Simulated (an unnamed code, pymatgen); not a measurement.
# An unknown phase: cell and symmetry from its lines

Radiation: Cu Kα (mean) X-rays, λ = 1.54184 Å. One phase. Its formula is LiV2. Its calculated density is 4.26 g/cm³.

The pattern is calculated, not measured: kinematic powder X-ray diffraction, neutral independent atoms without anomalous dispersion, Lorentz-polarisation factor of an unpolarised beam without monochromator (pymatgen; isotropic B of 0.4 Å² (V) and 0.46 Å² (Li)). Listed are lines of intensity 1 or more between 0° and 80°.

| 2θ (°) | I |
| --- | --- |
| 31.921 | 100.0 |
| 33.196 | 44.7 |
| 45.769 | 40.6 |
| 46.719 | 75.8 |
| 57.700 | 29.8 |
| 66.728 | 11.2 |
| 69.683 | 4.8 |
| 75.885 | 11.6 |
| 76.591 | 11.3 |
| 78.697 | 10.4 |

Q: What are the crystal system, the lattice parameters and the possible space groups?

A cell with tetragonal axes accounts for every line: 1/d² = (h² + k²)/a² + l²/c². Least squares over the listed lines gives 1/a² = 0.063613 and 1/c² = 0.137297 Å⁻².

```
2θ (°)  1/d² obs  hkl  1/d² calc
31.921   0.12722  110    0.12723
33.196   0.13730  001    0.13730
45.769   0.25445  200    0.25445
46.719   0.26452  111    0.26452
57.700   0.39175  201    0.39175
66.728   0.50891  220    0.50890
69.683   0.54919  002    0.54919
75.885   0.63613  310    0.63613
76.591   0.64620  221    0.64620
78.697   0.67641  112    0.67641
```

Cell: a = 3.9648 Å, c = 2.6988 Å; volume 42.4 Å³.

A caution: the listed lines alone also index on a primitive cell 2 times smaller. The lines that need the cell above are too weak to be listed or lie outside the range, so it follows only from the chemistry or from better data.

In the true cell: In the true structure no condition holds for general hkl: the lattice is primitive. The space group sets no further condition on zones or rows. Absences alone leave P4, P-4, P4/m, P422, P4mm, P-42m, P-4m2 and P4/mmm; intensities must choose among them. The listed lines don't settle it: they also obey conditions that the true group lacks (for one, 0kl: k=2n; hk0: h+k=2n), since the lines that break them are weak, overlapped or out of range. Groups such as P4/nbm, P4bm, P-4b2, P4/mbm, P4/n, P4/nmm, P42_12 and P-42_1m, each with conditions of its own, can't be excluded from this list.

Z = ρV/(1.6605 M) = 4.26 × 42.4/(1.6605 × 108.82) = 1.00, so Z = 1.

Structure used (LiV2, P4/mmm (no. 123)):

```csv
site,atom,x,y,z
2e,V,0,1/2,1/2
1a,Li,0,0,0
```

A made-up structure: cell and coordinates come from a PBE relaxation of a made-up starting structure.

Wall times of the underlying runs (LiV2), all on 4 threads of Intel Xeon at 2.70GHz, shared host:

| program | run | level | atoms | k-mesh | cutoff | wall time |
| --- | --- | --- | --- | --- | --- | --- |
| pymatgen | X-ray powder pattern | – | – | – | – | 2.4 s |
| unnamed code | cell relaxation | PBE, spin-polarised | 3 | 6×6×9 | 420 eV | 14 s |

[Logs are printed without paths, hosts, clocks, repeated set-up lines and the standing remarks that a program may print on its own settings, such as how far it seeks lower states.]

[A formula made up here can match a known compound.]
